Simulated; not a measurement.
# Simulated STM of Y2NS2 MXene, 2 layers, AA, part 2 of 4

What would an STM show on Y2NS2 MXene, 2 layers, AA at several biases?

Plane-wave DFT, PBE-D4, built-in PAW (the session's first sound run).

So far. Step 2 (Relaxation): The lattice constant a goes from 3.406 to 3.687 Å.

**3. Images and spectra**

This step: plane-wave DFT, PBE-D4, built-in PAW; Tersoff-Hamann images.

In the Tersoff-Hamann model the current follows the density of the states between the Fermi level and the bias, at the tip's place. That density is a faint tail, so the mesh is dense, empty bands are added and converged tightly, and narrow windows give the spectrum.

The cell differs from the one that the last finished run ended in (c 63.222 → 31.440 Å).

Input file input.yaml:

```yaml
crystal:
  lattice:
    - [3.687390915, 0.0, 0.0]
    - [-1.8436954575, 3.1933742061, 0.0]
    - [0.0, 0.0, 31.4397309281]
  atoms:
    - { symbol: S, position: [0.3333333333, 0.6666666667, 0.2703585479] }
    - { symbol: "Y", position: [0.6666666667, 0.3333333333, 0.3195244464] }
    - { symbol: "N", position: [0.0, 0.0, 0.3643961965] }
    - { symbol: "Y", position: [0.3333333333, 0.6666666667, 0.4074288961] }
    - { symbol: S, position: [0.6666666667, 0.3333333333, 0.457322132] }
    - { symbol: S, position: [0.3333333333, 0.6666666667, 0.542677868] }
    - { symbol: "Y", position: [0.6666666667, 0.3333333333, 0.5925711039] }
    - { symbol: "N", position: [0.0, 0.0, 0.6356038035] }
    - { symbol: "Y", position: [0.3333333333, 0.6666666667, 0.6804755536] }
    - { symbol: S, position: [0.6666666667, 0.3333333333, 0.7296414521] }
kpoints:
  mp_grid: { grid: [24, 24, 1] }
hamiltonian:
  xc: pbe
  dispersion: d4
scf:
  occupations: { method: fermi_dirac, width: 0.05 }
  convergence: { dr2_threshold: 1.0e-09 }
  n_extra_bands: 18
efield:
  axis: 3
  dipole_correction: true
  ramp_position: 0.97
  ramp_width: 0.06
output:
  band_densities:
    - { e_range: [-1.2, 0] }
    - { e_range: [-2.0, 0] }
    - { e_range: [-2.8, 0] }
    - { e_range: [0, 1.2] }
    - { e_range: [0, 2.0] }
    - { e_range: [0, 2.8] }
    - { e_range: [-3.0, -2.8] }
    - { e_range: [-2.8, -2.6] }
    - { e_range: [-2.6, -2.4] }
    - { e_range: [-2.4, -2.2] }
    - { e_range: [-2.2, -2.0] }
    - { e_range: [-2.0, -1.8] }
    - { e_range: [-1.8, -1.6] }
    - { e_range: [-1.6, -1.4] }
    - { e_range: [-1.4, -1.2] }
    - { e_range: [-1.2, -1.0] }
    - { e_range: [-1.0, -0.8] }
    - { e_range: [-0.8, -0.6] }
    - { e_range: [-0.6, -0.4] }
    - { e_range: [-0.4, -0.2] }
    - { e_range: [-0.2, 0.0] }
    - { e_range: [0.0, 0.2] }
    - { e_range: [0.2, 0.4] }
    - { e_range: [0.4, 0.6] }
    - { e_range: [0.6, 0.8] }
    - { e_range: [0.8, 1.0] }
    - { e_range: [1.0, 1.2] }
    - { e_range: [1.2, 1.4] }
    - { e_range: [1.4, 1.6] }
    - { e_range: [1.6, 1.8] }
    - { e_range: [1.8, 2.0] }
    - { e_range: [2.0, 2.2] }
    - { e_range: [2.2, 2.4] }
    - { e_range: [2.4, 2.6] }
    - { e_range: [2.6, 2.8] }
    - { e_range: [2.8, 3.0] }
  band_residual_tolerance: 0.0001
  dos: { projected: true, e_range: [-5, 4] }
  write_potential: true
  write_density: true
  volumetric_format: npy
```

Launch:

```sh
dft run input.yaml --threads 4 --pin off --max-ram 6144MiB --backend cpu --events-out ev --progress --plain --runs-dir out
```

Numbers of over 12 decimals in the logs are rounded to 6 here.

The log of the run:

```text
[...]
Crystal: 10 atoms, lattice volume = 370.210 Å³
Basis set: ecut = 420 eV, 7209 PW (Γ)
Bands: 57, of which v1, the nominal top of the filled ones, is band 39 counted from 1 (38 counted from 0)
Symmetry: 6 space group operations
k-points: 61 of 576 (time reversal used)
[...]
SCF iter   1: F=—  HF=-19787.087810 eV  |F-HF|=—  |Δ(HF+E_count)|=         —  Δρ=3.72e-3  dr2=9.25e-2  ethr=1.77e-3  p=0.000 e·Å  D=1.26e-13 V/Å  ΔV_dip=-0.00 eV  dr2_dipole=6.66e-7  V_vac-E_F(+/−)=7.25/7.25 eV  ⟨swp⟩=8.0  Hψ=15995  notcnv=0  defer=558
efield: sawtooth ramp at fractional position 0.9700 (set: `efield.ramp_position`, or a place that a band, a saddle search or an elastic batch's reference lends), width 0.0600; the density the first Hamiltonian is built on has a dipole p = 0.000 e·Å; the dipole correction subtracts the counter field D = 1.26e-13 V/Å, which shifts the + side's vacuum level by -0.00 eV against the − side's; the planar-averaged density in the ramp window peaks in size at 1.5e-5 e/Å³
[...]
SCF iter   2: F=—  HF=-19787.079145 eV  |F-HF|=—  |Δ(HF+E_count)|=   8.66e-3  Δρ=1.37e-3  dr2=2.74e-2  ethr=1.19e-4  p=0.000 e·Å  D=4.13e-6 V/Å  ΔV_dip=-0.00 eV  dr2_dipole=1.12e-6  V_vac-E_F(+/−)=7.14/7.14 eV  ⟨swp⟩=2.0  Hψ=5247  notcnv=0  defer=698
[...]
SCF iter   9: F=-19787.076299 eV  HF=-19787.076299 eV  |F-HF|=9.46e-11  |Δ(HF+E_count)|=   1.39e-8  Δρ=4.22e-7  dr2=7.52e-10  ethr=1.28e-12  p=-0.000 e·Å  D=-2.58e-8 V/Å  ΔV_dip=0.00 eV  dr2_dipole=1.89e-12  V_vac-E_F(+/−)=7.19/7.19 eV  ⟨swp⟩=19.8  Hψ=19962  notcnv=0
SCF 1 converged in 9 iterations: F = -19787.076299 eV  dr2 = 7.52e-10
[...]
WARN: The output density's exchange-correlation potential varies sharply where the density is thin. Do not read a vacuum level from v_tot or v_xc, or from such a field of the output density. On a cell that repeats whose density bears no net charge and no dipole along the vacuum's axis use v_es (v_loc + v_h of the components); under efield.dipole_correction with no amplitude use v_es + v_field, which holds any externa [...]
SCF converged after 9 iterations
Free energy (F): -19787.076299 eV
[...]
Internal energy: -19787.008805 eV  (E = F + TS)
E sigma→0 (E₀):  -19787.042552 eV
Entropy (-TS):   -0.067494 eV (-6.749 meV/atom)
Fermi energy:    0.783843 eV
Dipole field:    D = -0.000001 V/Å  (p = -0.000003 e·Å, saw-weighted, corrected)
Work function:   Φ+ = 7.1948 eV   Φ− = 7.1948 eV
Levels:          The Fermi level and band energies are counted from a zero that moves with the ramp; work functions are not
[...]
--- Band table (eV; the first three rows and the last of 61) ---
  k-point 0: bands = [... 35 lower, 1.2137, 1.2168, 1.2168, 1.3137, 1.3137, 4.2736, 4.2736, 4.2974, ... 14 higher]
  k-point 1: bands = [... 35 lower, 1.0716, 1.1868, 1.2184, 1.2823, 1.2862, 4.2400, 4.2539, 4.3151, ... 14 higher]
  k-point 2: bands = [... 35 lower, 0.9012, 0.9922, 1.1063, 1.2114, 1.3032, 4.1019, 4.1313, 4.4329, ... 14 higher]
  k-point 60: bands = [... 35 lower, -0.1291, -0.0118, -0.0118, 0.3747, 0.3747, 4.7110, 4.7110, 4.8161, ... 14 higher]
--- Band densities, each state counted as filled ---
  window                                       electrons  max residual (eV)  cut levels
  e_range: [-1.2, 0]                           14.684028             7.1e-6           0
  e_range: [-2, 0]                             25.750000             7.1e-6           0
  e_range: [-2.8, 0]                           32.517361             7.1e-6           0
  e_range: [0, 1.2]                             1.767361             4.8e-5           0
  e_range: [0, 2]                               2.059028             4.8e-5           0
  e_range: [0, 2.8]                             3.954861             4.8e-5           0
  e_range: [-3, -2.8]                           0.836806             2.3e-6           0
  e_range: [-2.8, -2.6]                         1.333333             2.8e-6           0
  e_range: [-2.6, -2.4]                         1.593750             2.4e-6           0
  e_range: [-2.4, -2.2]                         2.190972             2.4e-6           0
  e_range: [-2.2, -2]                           1.649306             2.1e-6           0
  e_range: [-2, -1.8]                           1.357639             2.3e-6           0
  e_range: [-1.8, -1.6]                         3.906250             2.3e-6           0
  e_range: [-1.6, -1.4]                         3.065972             2.5e-6           0
  e_range: [-1.4, -1.2]                         2.736111             2.2e-6           0
  e_range: [-1.2, -1]                           1.489583             2.2e-6           0
  e_range: [-1, -0.8]                           2.118056             3.3e-6           0
  e_range: [-0.8, -0.6]                         2.534722             3.1e-6           0
  e_range: [-0.6, -0.4]                         3.274306             3.1e-6           0
  e_range: [-0.4, -0.2]                         2.809028             4.2e-6           0
  e_range: [-0.2, 0]                            2.458333             7.1e-6           0
  e_range: [0, 0.2]                             0.812500             4.3e-5           0
  e_range: [0.2, 0.4]                           0.645833             4.8e-5           0
  e_range: [0.4, 0.6]                           0.309028             4.6e-5           0
  e_range: [0.6, 0.8]                           0.000000                  -           0
  e_range: [0.8, 1]                             0.000000                  -           0
  e_range: [1, 1.2]                             0.000000                  -           0
  e_range: [1.2, 1.4]                           0.000000                  -           0
  e_range: [1.4, 1.6]                           0.000000                  -           0
  e_range: [1.6, 1.8]                           0.093750             3.1e-5           0
  e_range: [1.8, 2]                             0.197917             3.2e-5           0
  e_range: [2, 2.2]                             0.437500             3.5e-5           0
  e_range: [2.2, 2.4]                           0.437500             3.4e-5           0
  e_range: [2.4, 2.6]                           0.500000             3.4e-5           0
  e_range: [2.6, 2.8]                           0.520833             3.2e-5           0
  e_range: [2.8, 3]                             0.541667             2.3e-5           0
```

The job ended after 50 s (4 threads of Arm Neoverse V1, shared host; peak memory 1.7 GiB; 3.2 min of CPU time).

Numbers from this step:

```
energy at zero smearing   : -19787.0426 eV
work function, upper face : 7.195 eV
dipole along the normal   : -2.83e-6 e·Å
decay constant at -1.2 V  : 1.583 Å⁻¹
decay constant at -2 V    : 1.594 Å⁻¹
decay constant at -2.8 V  : 1.598 Å⁻¹
decay constant at +1.2 V  : 1.366 Å⁻¹
decay constant at +2 V    : 1.382 Å⁻¹
decay constant at +2.8 V  : 1.308 Å⁻¹
```

Tip height over the top atom over a1 and a2. Constant current at the density 3.089e-06 e/Å^3, sample bias +1.2 V.

Values in Å, 12 rows by 16 columns, each cell a mean:
```
3.39 3.39 3.41 3.43 3.45 3.46 3.48 3.48 3.48 3.47 3.46 3.44 3.42 3.41 3.39 3.38
3.41 3.41 3.41 3.41 3.42 3.42 3.42 3.42 3.42 3.42 3.42 3.42 3.41 3.41 3.41 3.41
3.45 3.44 3.42 3.40 3.39 3.38 3.38 3.38 3.39 3.40 3.42 3.44 3.45 3.46 3.46 3.46
3.48 3.46 3.42 3.39 3.37 3.36 3.36 3.38 3.40 3.44 3.47 3.49 3.51 3.52 3.52 3.51
3.51 3.47 3.43 3.39 3.37 3.36 3.38 3.42 3.46 3.50 3.53 3.56 3.57 3.57 3.56 3.54
3.52 3.48 3.43 3.39 3.38 3.39 3.43 3.48 3.52 3.56 3.59 3.61 3.61 3.61 3.59 3.56
3.51 3.47 3.42 3.40 3.41 3.44 3.48 3.53 3.57 3.61 3.63 3.64 3.64 3.62 3.60 3.56
3.49 3.45 3.42 3.41 3.44 3.48 3.53 3.57 3.61 3.64 3.65 3.65 3.64 3.62 3.58 3.55
3.46 3.43 3.41 3.43 3.46 3.51 3.55 3.60 3.62 3.64 3.65 3.64 3.62 3.60 3.55 3.51
3.43 3.41 3.41 3.44 3.48 3.53 3.56 3.60 3.62 3.63 3.63 3.61 3.59 3.55 3.51 3.47
3.39 3.39 3.41 3.44 3.48 3.52 3.55 3.58 3.59 3.59 3.58 3.56 3.53 3.50 3.46 3.42
3.38 3.39 3.41 3.44 3.47 3.50 3.52 3.54 3.54 3.54 3.52 3.50 3.47 3.44 3.41 3.39
```
Columns: a1 from 0 to 0.96; rows upwards: a2 from 0 to 0.96.

Tip height over the top atom over a1 and a2. Constant current at the density 1.846e-05 e/Å^3, sample bias -1.2 V.

Ten even steps from '_' (3.21 Å) to '@' (3.71 Å):
```
____....::----==++++++++++++++++++==----::....____
__......::----======++++++++======----::......____
......::::::------==========------::::::..........
::::::::::::--------------------::::::::::::::::::
------::::::::::::::::::::::::::::::--------------
==--------::::::::::::::::::::--------============
======----::::::......::::::----======++++++++++++
++++==----::::........::::----==++++++**********++
++++====--::::......::::--====++++******####******
**++++==--::::....::::--==++++****##############**
**++++==--::::::::::--==++++**####%%%%%%%%%%%%####
**++++==--::::::::--==++++**####%%%%%%%%%%%%%%####
**++++==--::::::--==++++**##%%%%%%@@@@@@@@%%%%%%##
**++==----::::----==++**##%%%%@@@@@@@@@@@@@@%%%%##
**++==----::----==++**####%%@@@@@@@@@@@@@@@@%%####
++++==--::::--==++++**##%%%%@@@@@@@@@@@@@@%%%%##**
++==--::::::--==++**##%%%%@@@@@@@@@@@@@@@@%%%%##**
==----::::----==++**##%%%%@@@@@@@@@@@@@@%%%%##**++
==--::::::--==++****##%%%%@@@@@@@@@@@@%%%%##****++
--::....::--==++**####%%%%@@@@@@@@@@%%%%####**++==
::......::--==++**####%%%%%%@@@@%%%%%%####**++==--
........::--==++****##%%%%%%%%%%%%%%##****++==--::
______..::--==++****######%%%%######****++==--::..
______..::--==++++****##########****++++==--::..__
______..::--====++++************++++====--::..____
```
Columns: a1 from 0 to 0.96; rows upwards: a2 from 0 to 0.96.

Tip height over the top atom over a1 and a2. Constant current at the density 2.904e-05 e/Å^3, sample bias -2.8 V.

Ten even steps from '_' (3.33 Å) to '@' (3.67 Å):
```
______....::----====++++++++++====----::....______
____......::::----============----::::......______
........::::::::--------------::::::::............
......::::::::::::::::::::::::::::::::............
::::::::::::::::::::::::::::::::::::::::::::::::::
----::::::::................::::::::--------------
==----::::::..............::::::----==============
====----::::............::::----====++++++++++++++
++====--::::..........::::--====++++************++
++++==--::::........::::--==++++****##########****
++++==--::::......::::--==++++**######%%%%######**
**++==--::::....::::--==++****##%%%%%%%%%%%%%%##**
**++==--::::..::::--==++****##%%%%@@@@@@@@%%%%##**
++++==--::::::::--==++++**##%%%%@@@@@@@@@@%%%%##**
++==--::::::::::--==++**##%%%%@@@@@@@@@@@@%%%%##**
++==--::::::::--==++**##%%%%@@@@@@@@@@@@@@%%%%##**
==--::::::::::--==++**##%%@@@@@@@@@@@@@@@@%%##**++
==--::::::::--==++**####%%@@@@@@@@@@@@@@%%####**++
--::......::--==++**##%%%%@@@@@@@@@@@@%%%%##**++==
::........::--==++**##%%%%@@@@@@@@@@%%%%##**++==--
..........::--==++**####%%%%%%%%%%%%####**++==--::
..____....::--==++**####%%%%%%%%%%####**++==--::..
______....::--==++****############****++==--::....
______....::--==++++**************++++==--::....__
______....::--====++++++****++++++====--::....____
```
Columns: a1 from 0 to 0.96; rows upwards: a2 from 0 to 0.96.

Tip height over the top atom over a1 and a2. Constant current at the density 2.608e-05 e/Å^3, sample bias -2 V.

Ten even steps from '_' (3.31 Å) to '@' (3.68 Å):
```
______....::----====++++++++++====----::....______
____....::::------============------::::....______
........::::::------------------::::::............
....::::::::::::::::::::::::::::::::::::..........
::::::::::::::::::::::::::::::::::::::::::::::::::
------::::::::............::::::::----------------
==------::::..............::::------==============
====----::::............::::----====++++++++++++++
++====--::::..........::::--====++++************++
++++==--::::........::::--==++++****##########****
**++==--::::......::::--==++****####%%%%%%%%####**
**++==--::::....::::--==++**####%%%%%%%%%%%%%%####
**++==--::::::::::--==++**####%%%%@@@@@@@@%%%%####
**++==--::::::::--==++**####%%%%@@@@@@@@@@%%%%####
++==----::::::----==++**##%%%%@@@@@@@@@@@@%%%%##**
++==--::::::::--==++**##%%%%@@@@@@@@@@@@@@%%%%##**
==----::::::----==++**##%%@@@@@@@@@@@@@@@@%%##**++
==--::::::::--==++**##%%%%@@@@@@@@@@@@@@%%%%##**++
--::::..::::--==++**##%%%%@@@@@@@@@@@@%%%%##**++==
::........::--==++**##%%%%@@@@@@@@@@%%%%##**++==--
..........::--==++**##%%%%%%%%%%%%%%%%##**++==--::
..____....::--==++**####%%%%%%%%%%####**++==--::..
______....::--==++****############****++==--::....
______....::--==++++****######****++++==--::....__
______....::--====++++********++++====--::....____
```
Columns: a1 from 0 to 0.96; rows upwards: a2 from 0 to 0.96.

Density over a1 and a2. Constant height 3.5 Å over the top atom, sample bias -2 V.

Values in units of 1e-5 e/Å³, 12 rows by 16 columns, each cell a mean:
```
1.6 1.6 1.8 1.9 2.1 2.3 2.5 2.5 2.5 2.4 2.3 2.1 1.9 1.7 1.6 1.6
1.8 1.8 1.9 1.9 2.0 2.0 2.1 2.1 2.1 2.0 1.9 1.9 1.8 1.8 1.8 1.8
2.1 2.0 2.0 1.9 1.8 1.8 1.8 1.8 1.9 1.9 2.0 2.0 2.1 2.1 2.2 2.1
2.4 2.3 2.0 1.9 1.8 1.7 1.7 1.8 1.9 2.1 2.3 2.5 2.7 2.7 2.7 2.6
2.7 2.4 2.1 1.9 1.8 1.7 1.8 2.1 2.3 2.7 3.0 3.2 3.4 3.4 3.3 3.1
2.8 2.5 2.1 1.9 1.8 1.9 2.1 2.5 2.9 3.3 3.7 4.0 4.0 4.0 3.7 3.3
2.8 2.4 2.0 1.9 1.9 2.2 2.5 3.0 3.5 4.0 4.3 4.5 4.5 4.2 3.8 3.4
2.6 2.2 1.9 1.9 2.1 2.4 2.9 3.5 4.0 4.5 4.7 4.8 4.6 4.2 3.6 3.1
2.2 2.0 1.8 2.0 2.2 2.7 3.2 3.8 4.2 4.6 4.7 4.6 4.3 3.8 3.2 2.7
1.9 1.7 1.8 2.0 2.3 2.8 3.3 3.8 4.1 4.3 4.3 4.1 3.6 3.2 2.6 2.2
1.6 1.6 1.7 2.0 2.4 2.8 3.2 3.5 3.7 3.8 3.6 3.3 2.9 2.5 2.1 1.8
1.5 1.6 1.7 2.0 2.3 2.6 2.9 3.1 3.1 3.1 2.9 2.6 2.3 2.0 1.7 1.6
```
Columns: a1 from 0 to 0.96; rows upwards: a2 from 0 to 0.96.

The local density of states 4 A over the top atom by energy, zero at the Fermi level; values in e/(Å³ eV):

| energy (eV) | mean over the cell | over S (atom 10) | over Y (atom 9) |
| --- | --- | --- | --- |
| -2.90 | 1.8e-7 | 2.2e-7 | 1.4e-7 |
| -2.70 | 2.9e-7 | 4.0e-7 | 2.3e-7 |
| -2.30 | 1.3e-6 | 1.6e-6 | 1.1e-6 |
| -2.10 | 8.2e-7 | 9.7e-7 | 7.4e-7 |
| -1.70 | 2.8e-6 | 3.2e-6 | 2.5e-6 |
| -1.50 | 1.7e-6 | 2.0e-6 | 1.6e-6 |
| -1.30 | 2.3e-6 | 3.3e-6 | 2.1e-6 |
| -0.90 | 3.6e-6 | 6.7e-6 | 2.8e-6 |
| -0.70 | 3.5e-6 | 7.3e-6 | 2.0e-6 |
| -0.50 | 3.0e-6 | 5.5e-6 | 1.8e-6 |
| -0.10 | 2.0e-6 | 3.7e-6 | 8.7e-7 |
| 0.10 | 1.1e-6 | 1.7e-6 | 8.0e-7 |
| 0.50 | 9.6e-7 | 1.2e-6 | 8.3e-7 |
| 0.70 | 0 | 0 | 0 |
| 0.90 | 0 | 0 | 0 |
| 1.30 | 0 | 0 | 0 |
| 1.50 | 0 | 0 | 0 |
| 1.70 | 2.1e-7 | 4.4e-7 | 2.1e-8 |
| 2.10 | 1.5e-6 | 2.5e-6 | 6.1e-7 |
| 2.30 | 1.9e-6 | 2.9e-6 | 1.1e-6 |
| 2.70 | 3.7e-6 | 5.0e-6 | 2.8e-6 |
| 2.90 | 4.6e-6 | 6.0e-6 | 3.5e-6 |

[end of part 2 of 4]

[Logs are printed without paths, hosts, clocks, repeated set-up lines and the standing remarks that a program may print on its own settings, such as how far it seeks lower states.]

[Hosts, paths, dates, database ids (printed as entryN), source tags and the programs' standing remarks are cut or masked in the printed files.]
